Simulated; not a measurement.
Computed results, one entry a study.

```xyz
8
Lattice="2.114 -9.013 0.000 2.114 9.013 0.000 0.000 0.000 3.939" Properties=species:S:1:pos:R:3 pbc="T T T" subject="SrNiSO, from a guessed structure to a relaxed one" method="DFT, PBE, plane-wave PAW, files of the set soft_1, scalar-relativistic, ferromagnetic start, cell and ions relaxed at zero pressure; PAW set soft_1" program="unnamed code" settings="cutoff 420 eV, 7×7×6 k-mesh, Fermi-Dirac occupations, smearing width 0.05 eV, collinear spin, PAW set soft 1, starting moments 0 0 1 1 0 0 0 0 μB" cost="1 run, 4.2 min in all on 4 threads of Arm Neoverse V1, shared host (the runs of this entry)" notes="The run is spin-polarised, with a total moment of 0.61 μB a cell (absolute 0.68)." space_group_relaxed="Cmcm" conventional_cell="a = 4.228, b = 18.026, c = 3.939 Å; α = 90.0°, β = 90.0°, γ = 90.0°" volume_per_atom="18.76 Å³ (guess 19.25)" total_moment="0.61 μB in the cell of 8 atoms"
Sr    2.114    2.653    2.954
Sr    2.114   -2.653    0.985
Ni    2.114    7.980    2.954
Ni    2.114   -7.980    0.985
S     2.114    5.787    2.954
S     2.114   -5.787    0.985
O     2.114   -8.165    2.954
O     2.114    8.165    0.985
```

[Logs are printed without paths, hosts, clocks, repeated set-up lines and the standing remarks that a program may print on its own settings, such as how far it seeks lower states.]

[Hosts, paths, dates, database ids (printed as entryN), source tags and the programs' standing remarks are cut or masked in the printed files.]
